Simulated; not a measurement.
Records of electronic-structure calculations.

### La2C (built on the sites of a database entry of Y2C): the cell at rest

The structure is trigonal, space group R-3m (No. 166). Conventional cell: a = 3.731 Å, b = 3.731 Å, c = 20.898 Å, α = 90.00°, β = 90.00°, γ = 120.00°. La has 3 C at 2.60 Å nearest. Nearest to C lie 6 La at 2.60 Å. Farther neighbours are not listed.

```
La C
1.0
     1.86568    1.07715    6.96600
    -1.86568    1.07715    6.96600
     0.00000   -2.15430    6.96600
La C
2 1
Direct
  0.26405 0.26405 0.26405
  0.73595 0.73595 0.73595
  0.00000 0.00000 0.00000
```

- method: DFT PBE, scalar-relativistic, plane waves, norm-conserving pseudopotentials
- program: unnamed code
- settings of one run: cutoff 1496.63 eV, 12×12×12 k-mesh, Methfessel-Paxton occupations, smearing width 0.15 eV
- cost: 4 runs, 3.8 min in all on 8 threads of Arm Neoverse V2, shared host (the runs of this entry)
- notes: The structure was built from a prototype and need not be the compound’s stable phase. Spin-orbit coupling is left out, which can matter for the heavy elements here. The starting cell was built on a prototype and not taken from a measurement, so the phase need not exist.
- space group after relaxation (within 0.01 Å): R-3m
- lattice constant a: 3.731 Å
- lattice constant b: 3.731 Å
- lattice constant c: 20.898 Å
- volume per atom: 28.0 Å³

The largest force component left is 0.11 meV/Å and the pressure is 0.008 GPa, within the tolerances set. The cell now holds 28.00 Å³/atom. The relaxation keeps the symmetry of its start, so it says nothing on stability against lower symmetry.

[Logs are printed without paths, hosts, clocks, repeated set-up lines and the standing remarks that a program may print on its own settings, such as how far it seeks lower states.]

[Hosts, paths, dates, database ids (printed as entryN), source tags and the programs' standing remarks are cut or masked in the printed files.]
